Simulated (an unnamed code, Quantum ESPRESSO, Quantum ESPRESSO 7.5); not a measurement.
**Na(110), 5 layers, one monolayer of Ag on hollow sites: vacuum level and surface dipole**

How much energy does it take to lift an electron out of Na(110), 5 layers, one monolayer of Ag on hollow sites, and how far do the settings matter?

Method: plane-wave DFT, PBE, GBRV ultrasoft pseudopotentials (geometry and cross-check by the unnamed code with PAW datasets; geometry under PBE), in Quantum ESPRESSO 7.5.

### 1. The structure

The cell holds 6 atoms: 5 Na and 1 Ag. Its edges and angles: a = 3.663 Å, b = 3.663 Å, c = 30.964 Å, α = 90.0°, β = 90.0°, γ = 70.5°. It derives from Na. Vacuum lies along c.

### 2. Relaxation with the unnamed code

A relaxation in the unnamed code fixes the structure of this slab for the runs on it.

Contents of input.yaml:

```yaml
crystal:
  lattice:
    - [2.9910616844, -2.115, 0.0]
    - [2.9910616844, 2.115, 0.0]
    - [0.0, 0.0, 30.9642467377]
  atoms:
    - { symbol: Na, position: [0.0, 0.0, 0.2680510871] }
    - { symbol: Na, position: [0.5, 0.5, 0.3646483565] }
    - { symbol: Na, position: [0.0, 0.0, 0.461245626] }
    - { symbol: Na, position: [0.5, 0.5, 0.5578428954] }
    - { symbol: Na, position: [0.0, 0.0, 0.6544401648] }
    - { symbol: Ag, position: [0.34, 0.34, 0.7304217855] }
kpoints:
  mp_grid: { grid: [8, 8, 1] }
hamiltonian:
  xc: pbe
scf:
  occupations: { method: fermi_dirac, width: 0.1 }
  convergence: { dr2_threshold: 1.0e-08 }
efield:
  axis: 3
  dipole_correction: true
  ramp_position: 0.97
  ramp_width: 0.04
relax:
  f_tol: 0.01
  constraints: [{ sites: [0, 1, 2] }]
output:
  write_potential: true
  write_density: true
  volumetric_format: npy
```

Run with:

```sh
$ dft run input.yaml --threads 4 --pin off --max-ram 8192MiB --backend cpu --events-out ev --progress --plain --runs-dir out
```

Numbers of over 12 decimals in the logs are rounded to 6 here.

Log:

```text
Engine: dft, x86_64-unknown-linux-gnu
Pseudopotentials: kind: paw
Pseudopotential: Na, paw, valence charge 9, recommended cutoff 420 eV (normal), Na.paw
Pseudopotential: Ag, paw, valence charge 19, recommended cutoff 420 eV (normal), Ag.paw
Functional definition: PBE
  parameter kappa = 0.804
  parameter beta = 0.066725
  exchange = pbe_x(kappa = kappa, mu = beta*pi^2/3)
  correlation = pbe_c(beta = beta)
Crystal: 6 atoms, lattice volume = 391.766 Å³
Basis set: ecut = 420 eV, 7605 PW (Γ), exchange–correlation on 50×50×432 points (8 copies of the dense FFT grid, shifted against one another)
Bands: 39, of which v1, the nominal top of the filled ones, is band 32 counted from 1 (31 counted from 0)
Symmetry: 2 space group operations
Space group: Cm (ITA 8), of the structure as read, at distance tolerance 7.3e-5 Å
k-points: 21 of 64 (time reversal used)
Non-local potential: Na, projectors of the file, l = 0: 3, l = 1: 2, l = 2: 1
Non-local potential: Ag, projectors of the file, l = 0: 3, l = 1: 2, l = 2: 2, l = 3: 1
PAW form: soft (Blöchl's): semilocal exchange-correlation on the pseudo side does not see the compensation charge
PAW one-centre angular grid: Na, 110 points (default); XC on 64 Gauss nodes
PAW one-centre angular grid: Ag, 590 points (default); XC on 64 Gauss nodes
Initial density: superposition of atomic densities (neutral atoms: chi_scale 0, normalization atom), corrected by the library's trained network
Initial wavefunctions: pseudopotential atomic-orbital guess
Functional: x = pbe(κ = 0.804, μ = 0.219515), c = pbe(β = 0.066725)
SCF iter   1: F=—  HF=-15021.703509 eV  |F-HF|=—  |Δ(HF+E_count)|=         —  Δρ=3.26e-3  dr2=5.41e0  ethr=1.77e-3  p=-0.005 e·Å  D=-2.39e-3 V/Å  ΔV_dip=0.07 eV  dr2_dipole=5.32e0  V_vac-E_F(+/−)=3.40/3.32 eV  ⟨swp⟩=10.8  Hψ=3743  notcnv=0
efield: sawtooth ramp at fractional position 0.9700 (set: `efield.ramp_position`, or a place that a band, a saddle search or an elastic batch's reference lends), width 0.0400; the density the first Hamiltonian is built on has a dipole p = -0.005 e·Å; the dipole correction subtracts the counter field D = -2.39e-3 V/Å, which shifts the + side's vacuum level by +0.07 eV against the − side's; the planar-averaged density in the ramp window peaks in size at 1.7e-5 e/Å³
preconditioner: auto → LDOS  [metal: Δε(μ)=0.039 eV  Ē_g=5.090 eV  σ=0.100 eV  W_gap=0.10  n_scr=54 (ndim 8)  ℏωp=7.5 eV  f_vac=0.424  D(μ)=3.18/eV (n_scr^D=10)  β→1.0]
SCF iter   2: F=—  HF=-15021.550770 eV  |F-HF|=—  |Δ(HF+E_count)|=   1.53e-1  Δρ=7.64e-4  dr2=2.65e-2  ethr=1.77e-3  p=-0.088 e·Å  D=-4.09e-2 V/Å  ΔV_dip=1.26 eV  dr2_dipole=2.36e-3  V_vac-E_F(+/−)=4.07/2.81 eV  ⟨swp⟩=1.7  Hψ=1016  notcnv=0
SCF iter   3: F=—  HF=-15021.549555 eV  |F-HF|=—  |Δ(HF+E_count)|=   1.22e-3  Δρ=5.89e-4  dr2=2.97e-3  ethr=4.15e-5  p=-0.090 e·Å  D=-4.16e-2 V/Å  ΔV_dip=1.29 eV  dr2_dipole=4.31e-4  V_vac-E_F(+/−)=4.13/2.84 eV  ⟨swp⟩=2.0  Hψ=1033  notcnv=0
SCF iter   4: F=—  HF=-15021.549430 eV  |F-HF|=—  |Δ(HF+E_count)|=   1.24e-4  Δρ=4.83e-4  dr2=9.71e-4  ethr=4.64e-6  p=-0.089 e·Å  D=-4.09e-2 V/Å  ΔV_dip=1.27 eV  dr2_dipole=2.63e-5  V_vac-E_F(+/−)=4.11/2.84 eV  ⟨swp⟩=2.0  Hψ=1529  notcnv=0
SCF iter   5: F=—  HF=-15021.549194 eV  |F-HF|=—  |Δ(HF+E_count)|=   2.36e-4  Δρ=9.03e-5  dr2=7.48e-5  ethr=1.52e-6  p=-0.089 e·Å  D=-4.12e-2 V/Å  ΔV_dip=1.28 eV  dr2_dipole=3.25e-7  V_vac-E_F(+/−)=4.12/2.84 eV  ⟨swp⟩=2.0  Hψ=1419  notcnv=0
SCF iter   6: F=—  HF=-15021.549157 eV  |F-HF|=—  |Δ(HF+E_count)|=   3.76e-5  Δρ=3.20e-5  dr2=7.59e-6  ethr=1.17e-7  p=-0.089 e·Å  D=-4.13e-2 V/Å  ΔV_dip=1.28 eV  dr2_dipole=2.07e-6  V_vac-E_F(+/−)=4.12/2.84 eV  ⟨swp⟩=2.0  Hψ=987  notcnv=0
SCF iter   7: F=—  HF=-15021.549259 eV  |F-HF|=—  |Δ(HF+E_count)|=   1.02e-4  Δρ=5.52e-6  dr2=6.29e-7  ethr=1.19e-8  p=-0.089 e·Å  D=-4.12e-2 V/Å  ΔV_dip=1.28 eV  dr2_dipole=4.07e-9  V_vac-E_F(+/−)=4.12/2.85 eV  ⟨swp⟩=2.0  Hψ=993  notcnv=0
SCF iter   8: F=—  HF=-15021.549259 eV  |F-HF|=—  |Δ(HF+E_count)|=   3.82e-8  Δρ=2.59e-6  dr2=5.45e-8  ethr=9.83e-10  p=-0.089 e·Å  D=-4.12e-2 V/Å  ΔV_dip=1.28 eV  dr2_dipole=6.63e-10  V_vac-E_F(+/−)=4.12/2.85 eV  ⟨swp⟩=1.9  Hψ=863  notcnv=0
SCF iter   9: F=-15021.549259 eV  HF=-15021.549259 eV  |F-HF|=4.02e-9  |Δ(HF+E_count)|=   3.33e-9  Δρ=5.09e-7  dr2=2.90e-9  ethr=1.56e-11  p=-0.089 e·Å  D=-4.12e-2 V/Å  ΔV_dip=1.28 eV  dr2_dipole=2.02e-10  V_vac-E_F(+/−)=4.12/2.85 eV  ⟨swp⟩=7.9  Hψ=4591  notcnv=0
SCF 1 converged in 9 iterations: F = -15021.549259 eV  dr2 = 2.90e-9
  greatest PAW one-centre occupation: 1.000 electrons in one spin orbital (limit 2), on the Ag atom at site 5 (counted from 0), in its partial waves of l = 0
relax step   1: F+E_penalty+E_count = -15021.54925931 eV  Δ(F+E_penalty+E_count) = +0.000e0 eV  max|allowed force component| = 2.860e-1 eV/Å  Δτ_max = 0.0000 Å  (9 SCF iters, accepted)
Initial density: handed on by an earlier stage of this run
Initial wavefunctions: those handed on with the density
iter 1 solved again at ethr=1.06e-5 eV; its pass at ethr=3.10e-3 eV (dr2=6.76e-3 eV) is discarded
SCF iter   1: F=—  HF=-15021.584527 eV  |F-HF|=—  |Δ(HF+E_count)|=         —  Δρ=9.52e-4  dr2=9.89e-3  ethr=1.06e-5  p=-0.089 e·Å  D=-4.12e-2 V/Å  ΔV_dip=1.28 eV  dr2_dipole=9.70e-4  V_vac-E_F(+/−)=4.13/2.85 eV  ⟨swp⟩=2.0  Hψ=2702  notcnv=0
efield: sawtooth ramp at fractional position 0.9700 (set: `efield.ramp_position`, or a place that a band, a saddle search or an elastic batch's reference lends), width 0.0400; the density the first Hamiltonian is built on has a dipole p = -0.089 e·Å; the dipole correction subtracts the counter field D = -4.12e-2 V/Å, which shifts the + side's vacuum level by +1.28 eV against the − side's; the planar-averaged density in the ramp window peaks in size at 1.4e-5 e/Å³
eigensolver tolerance schedule calibrated: the retry pair's looser diagonalisation under-reported the residual by θ = 0.32 (0.13/decade); ethr = c·dr2/N_el runs at the constant in force after the calibration composes with the one it found (an armed cap, an earlier calibration), c = 6.1e-2
preconditioner: auto → LDOS  [metal: Δε(μ)=0.017 eV  Ē_g=4.754 eV  σ=0.100 eV  W_gap=0.04  n_scr=54 (ndim 8)  ℏωp=7.5 eV  f_vac=0.427  D(μ)=3.32/eV (n_scr^D=12)  β→1.0]
SCF iter   2: F=—  HF=-15021.583617 eV  |F-HF|=—  |Δ(HF+E_count)|=   9.09e-4  Δρ=9.60e-4  dr2=3.68e-3  ethr=9.38e-6  p=-0.089 e·Å  D=-4.10e-2 V/Å  ΔV_dip=1.27 eV  dr2_dipole=2.71e-4  V_vac-E_F(+/−)=4.12/2.85 eV  ⟨swp⟩=2.0  Hψ=1501  notcnv=0
[...]
SCF iter   8: F=—  HF=-15021.628834 eV  |F-HF|=—  |Δ(HF+E_count)|=   5.99e-9  Δρ=1.35e-6  dr2=1.69e-8  ethr=3.24e-10  p=-0.088 e·Å  D=-4.07e-2 V/Å  ΔV_dip=1.26 eV  dr2_dipole=7.92e-9  V_vac-E_F(+/−)=4.11/2.85 eV  ⟨swp⟩=2.0  Hψ=967  notcnv=0
SCF iter   9: F=-15021.628834 eV  HF=-15021.628834 eV  |F-HF|=2.53e-9  |Δ(HF+E_count)|=   1.85e-9  Δρ=6.62e-7  dr2=3.90e-9  ethr=1.56e-11  p=-0.088 e·Å  D=-4.07e-2 V/Å  ΔV_dip=1.26 eV  dr2_dipole=2.27e-10  V_vac-E_F(+/−)=4.11/2.85 eV  ⟨swp⟩=7.6  Hψ=4277  notcnv=0
SCF 3 converged in 9 iterations: F = -15021.628834 eV  dr2 = 3.90e-9
relax step   3: F+E_penalty+E_count = -15021.62883438 eV  Δ(F+E_penalty+E_count) = -4.583e-2 eV  max|allowed force component| = 5.773e-2 eV/Å  Δτ_max = 0.1947 Å  (9 SCF iters, accepted)
[...]
relax step   4: F+E_penalty+E_count = -15021.63467942 eV  Δ(F+E_penalty+E_count) = -5.845e-3 eV  max|allowed force component| = 4.207e-2 eV/Å  Δτ_max = 0.1560 Å  (9 SCF iters, accepted)
[...]
relax step   5: F+E_penalty+E_count = -15021.63542585 eV  Δ(F+E_penalty+E_count) = -7.464e-4 eV  max|allowed force component| = 6.356e-3 eV/Å  Δτ_max = 0.0278 Å  (7 SCF iters, accepted)
[...]
relax step   6: F+E_penalty+E_count = -15021.63567761 eV  Δ(F+E_penalty+E_count) = -2.518e-4 eV  max|allowed force component| = 5.530e-3 eV/Å  Δτ_max = 0.0352 Å  (8 SCF iters, accepted)
[...]
relax step   7: F+E_penalty+E_count = -15021.63584684 eV  Δ(F+E_penalty+E_count) = -1.692e-4 eV  max|allowed force component| = 4.524e-3 eV/Å  Δτ_max = 0.0458 Å  (8 SCF iters, accepted)
SCF iter   1: F=—  HF=-15021.635862 eV  |F-HF|=—  |Δ(HF+E_count)|=         —  Δρ=1.79e-4  dr2=2.57e-4  ethr=1.03e-5  p=-0.088 e·Å  D=-4.09e-2 V/Å  ΔV_dip=1.27 eV  dr2_dipole=1.85e-5  V_vac-E_F(+/−)=4.11/2.85 eV  ⟨swp⟩=3.5  Hψ=1704  notcnv=0
efield: sawtooth ramp at fractional position 0.9700 (set: `efield.ramp_position`, or a place that a band, a saddle search or an elastic batch's reference lends), width 0.0400; the density the first Hamiltonian is built on has a dipole p = -0.088 e·Å; the dipole correction subtracts the counter field D = -4.09e-2 V/Å, which shifts the + side's vacuum level by +1.27 eV against the − side's; the planar-averaged density in the ramp window peaks in size at 1.4e-5 e/Å³
preconditioner: auto → LDOS  [metal: Δε(μ)=0.035 eV  Ē_g=4.866 eV  σ=0.100 eV  W_gap=0.09  n_scr=54 (ndim 8)  ℏωp=7.5 eV  f_vac=0.437  D(μ)=3.29/eV (n_scr^D=12)  β→1.0]
SCF iter   2: F=—  HF=-15021.635856 eV  |F-HF|=—  |Δ(HF+E_count)|=   5.69e-6  Δρ=1.42e-4  dr2=1.46e-4  ethr=4.01e-7  p=-0.089 e·Å  D=-4.09e-2 V/Å  ΔV_dip=1.27 eV  dr2_dipole=1.44e-5  V_vac-E_F(+/−)=4.12/2.85 eV  ⟨swp⟩=2.1  Hψ=1636  notcnv=0
SCF iter   3: F=—  HF=-15021.635832 eV  |F-HF|=—  |Δ(HF+E_count)|=   2.38e-5  Δρ=3.69e-5  dr2=1.32e-5  ethr=2.29e-7  p=-0.088 e·Å  D=-4.08e-2 V/Å  ΔV_dip=1.26 eV  dr2_dipole=3.32e-6  V_vac-E_F(+/−)=4.11/2.85 eV  ⟨swp⟩=2.0  Hψ=1441  notcnv=0
SCF iter   4: F=—  HF=-15021.635806 eV  |F-HF|=—  |Δ(HF+E_count)|=   2.67e-5  Δρ=3.23e-5  dr2=4.69e-6  ethr=2.07e-8  p=-0.088 e·Å  D=-4.09e-2 V/Å  ΔV_dip=1.27 eV  dr2_dipole=3.78e-7  V_vac-E_F(+/−)=4.11/2.85 eV  ⟨swp⟩=2.0  Hψ=1426  notcnv=0
SCF iter   5: F=—  HF=-15021.635922 eV  |F-HF|=—  |Δ(HF+E_count)|=   1.16e-4  Δρ=9.89e-6  dr2=3.94e-7  ethr=7.32e-9  p=-0.088 e·Å  D=-4.09e-2 V/Å  ΔV_dip=1.27 eV  dr2_dipole=8.20e-11  V_vac-E_F(+/−)=4.11/2.85 eV  ⟨swp⟩=2.0  Hψ=1447  notcnv=0
SCF iter   6: F=—  HF=-15021.635922 eV  |F-HF|=—  |Δ(HF+E_count)|=   4.78e-8  Δρ=1.55e-6  dr2=2.33e-8  ethr=6.16e-10  p=-0.088 e·Å  D=-4.09e-2 V/Å  ΔV_dip=1.27 eV  dr2_dipole=2.29e-9  V_vac-E_F(+/−)=4.11/2.85 eV  ⟨swp⟩=2.0  Hψ=1470  notcnv=0
SCF iter   7: F=-15021.635922 eV  HF=-15021.635922 eV  |F-HF|=1.02e-10  |Δ(HF+E_count)|=   1.62e-8  Δρ=7.98e-7  dr2=5.46e-9  ethr=1.56e-11  p=-0.088 e·Å  D=-4.09e-2 V/Å  ΔV_dip=1.27 eV  dr2_dipole=1.80e-10  V_vac-E_F(+/−)=4.11/2.85 eV  ⟨swp⟩=7.4  Hψ=4104  notcnv=0
SCF 8 converged in 7 iterations: F = -15021.635922 eV  dr2 = 5.46e-9
relax step   8: F+E_penalty+E_count = -15021.63592212 eV  Δ(F+E_penalty+E_count) = -7.528e-5 eV  max|allowed force component| = 3.291e-3 eV/Å  Δτ_max = 0.0231 Å  (7 SCF iters, accepted)
NSCF: frozen V_eff on 21 k-points
the band table was solved once a step of the walk had ended and its energy, with any forces and stress, was formed, with the checks that follow a solve (3596 applications of the Hamiltonian). They found nothing against the state; the energy, forces and stress were not computed again (output.eigenvalues in the input reference)
WARN: The output density's exchange-correlation potential varies sharply where the density is thin. Do not read a vacuum level from v_tot or v_xc, or from such a field of the output density. On a cell that repeats whose density bears no net charge and no dipole along the vacuum's axis use v_es (v_loc + v_h of the components); under efield.dipole_correction with no amplitude use v_es + v_field, which holds any externa [...]
SCF converged after 7 iterations
Free energy (F): -15021.635922 eV
Harris-Foulkes:  -15021.635922 eV  (|F-HF|=1.02e-10)
Internal energy: -15021.531413 eV  (E = F + TS)
E sigma→0 (E₀):  -15021.583668 eV
Entropy (-TS):   -0.104509 eV (-17.418 meV/atom)
Fermi energy:    -0.125977 eV
Dipole field:    D = -0.040850 V/Å  (p = -0.088442 e·Å, saw-weighted, corrected)
Work function:   Φ+ = 4.1127 eV   Φ− = 2.8477 eV
Levels:          The Fermi level and band energies are counted from a zero that moves with the ramp; work functions are not
--- Per-component energies (eV) ---
  E_band       = -1838.772476
  E_kinetic    = 1128.453512
  E_local      = -41105.801744  (includes V_loc(G=0)·N_el)
  E_nonlocal   = 656.848277
  E_hartree    = 19285.506191
  E_xc         = -374.657440
  E_vxc        = -478.391309  (∫ρ·V_xc dr)
  E_paw        = -5219.790113  (= ΣΔE_a)
  E_vpaw       = -614.713802  (= ΣTr[D̂ρ^β])
  E_aug_tail   = 0.000156  (compensation charges beyond the density's cutoff)
  E_efield     = 0.001806  (sawtooth field / dipole correction)
  E_vefield    = 3.819287  (∫n·V_field dr)
  E_ewald      = 10607.907940
  E_smearing   = -0.104509  (= −TS)
  E_closure    = -0.000000  (closes the sum)
  Σ components = -15021.635922   (vs F -15021.635922, Δ=0.00e0)
--- Forces (eV/Å), atoms counted from 1 ---
  atom   1  Na    -0.00000860     0.00000000     0.02708448
  atom   2  Na     0.00000374     0.00000000    -0.01077848
  atom   3  Na    -0.00116292     0.00000000    -0.01856852
  atom   4  Na    -0.00160011     0.00000000     0.00031083
  atom   5  Na     0.00329066     0.00000000     0.00232844
  atom   6  Ag    -0.00051909     0.00000000    -0.00037768
  max |Σ_I F_I| component: 3.68e-6 eV/Å
--- Band table (eV; the first three rows and the last of 21) ---
  k-point 0: bands = [... 28 lower, -3.5656, -3.5427, -3.1599, -2.6334, -1.8263, -0.8418, 0.1946, 1.2374, ... 3 higher]
  k-point 1: bands = [... 28 lower, -3.5805, -3.3392, -2.9602, -2.4368, -1.6319, -0.6477, 0.3896, 1.4422, ... 3 higher]
  k-point 2: bands = [... 28 lower, -3.5629, -2.7212, -2.3591, -1.8443, -1.0481, -0.0695, 0.9639, 2.0205, ... 3 higher]
  k-point 20: bands = [... 28 lower, -3.3181, 0.6856, 0.8641, 1.0185, 1.2745, 1.3516, 1.7811, 2.0617, ... 3 higher]
--- Relaxed structure (8 steps of the walk, 8 accepted, 0 SCFs on fresh bases) ---
  F+E_penalty+E_count = -15021.63592212 eV   max|allowed force component| = 3.291e-3 eV/Å
  atoms:
    - { symbol: Na, position: [0.0, 0.0, 0.2680510871] }
    - { symbol: Na, position: [0.500000, 0.500000, 0.3646483565] }
    - { symbol: Na, position: [0.0, 0.0, 0.461245626] }
    - { symbol: Na, position: [0.487290, 0.487290, 0.556758] }
    - { symbol: Na, position: [-0.010789, -0.010789, 0.654352] }
    - { symbol: Ag, position: [0.407015, 0.407015, 0.717426] }
```

The job ended after 28 s (4 threads of Intel Xeon 6975P-C (Granite Rapids), shared host; peak memory 0.86 GiB).

The steps of the relaxation:

```csv
step,energy less that of the first step (eV),largest force component (eV/Å)
1,0.0000,0.2860
2,-0.0337,0.2297
3,-0.0796,0.0577
4,-0.0854,0.0421
5,-0.0862,0.0064
6,-0.0864,0.0055
7,-0.0866,0.0045
8,-0.0867,0.0033
```

Forces are held to the 2 operations that the run works with; a distortion that breaks them can't arise in this run.

The atoms that moved most (Å):

| atom | dx | dy | dz | length |
| --- | --- | --- | --- | --- |
| Ag6 | 0.401 | 0.000 | -0.402 | 0.568 |
| Na4 | -0.076 | 0.000 | -0.034 | 0.083 |
| Na5 | -0.065 | 0.000 | -0.003 | 0.065 |

Final coordinates:

```xyz
6
Lattice="2.9911 -2.1150 0.0000 2.9911 2.1150 0.0000 0.0000 0.0000 30.9642" Properties=species:S:1:pos:R:3
Na    0.0000    0.0000    8.3000
Na    2.9911    0.0000   11.2911
Na    0.0000    0.0000   14.2821
Na    2.9150    0.0000   17.2396
Na   -0.0645    0.0000   20.2615
Ag    2.4348    0.0000   22.2145
```

The relaxation lowers the energy by 14 meV an atom. Held were the atoms numbered 1, 2 and 3; the forces quoted are those on the free ones.

Numbers from this step:

| Quantity | Value |
| --- | --- |
| free energy | -15021.6359 eV |
| energy at zero smearing | -15021.5837 eV |
| smearing term TS | 0.1045 eV |
| Fermi energy | -0.1260 eV |
| symmetry operations | 2 |
| work function of the upper face | 4.113 eV |
| work function of the lower face | 2.848 eV |
| dipole along the normal | -0.08844 e·Å |

[end of part 1 of 6]

[Logs are printed without paths, hosts, clocks, repeated set-up lines and the standing remarks that a program may print on its own settings, such as how far it seeks lower states.]

[Hosts, paths, dates, database ids (printed as entryN), source tags and the programs' standing remarks are cut or masked in the printed files.]

[Maps of the electrostatic potential energy from the unnamed code leave out the sawtooth potential of an applied field or a dipole correction, so their vacuum need not be flat; planar profiles and work functions include it.]
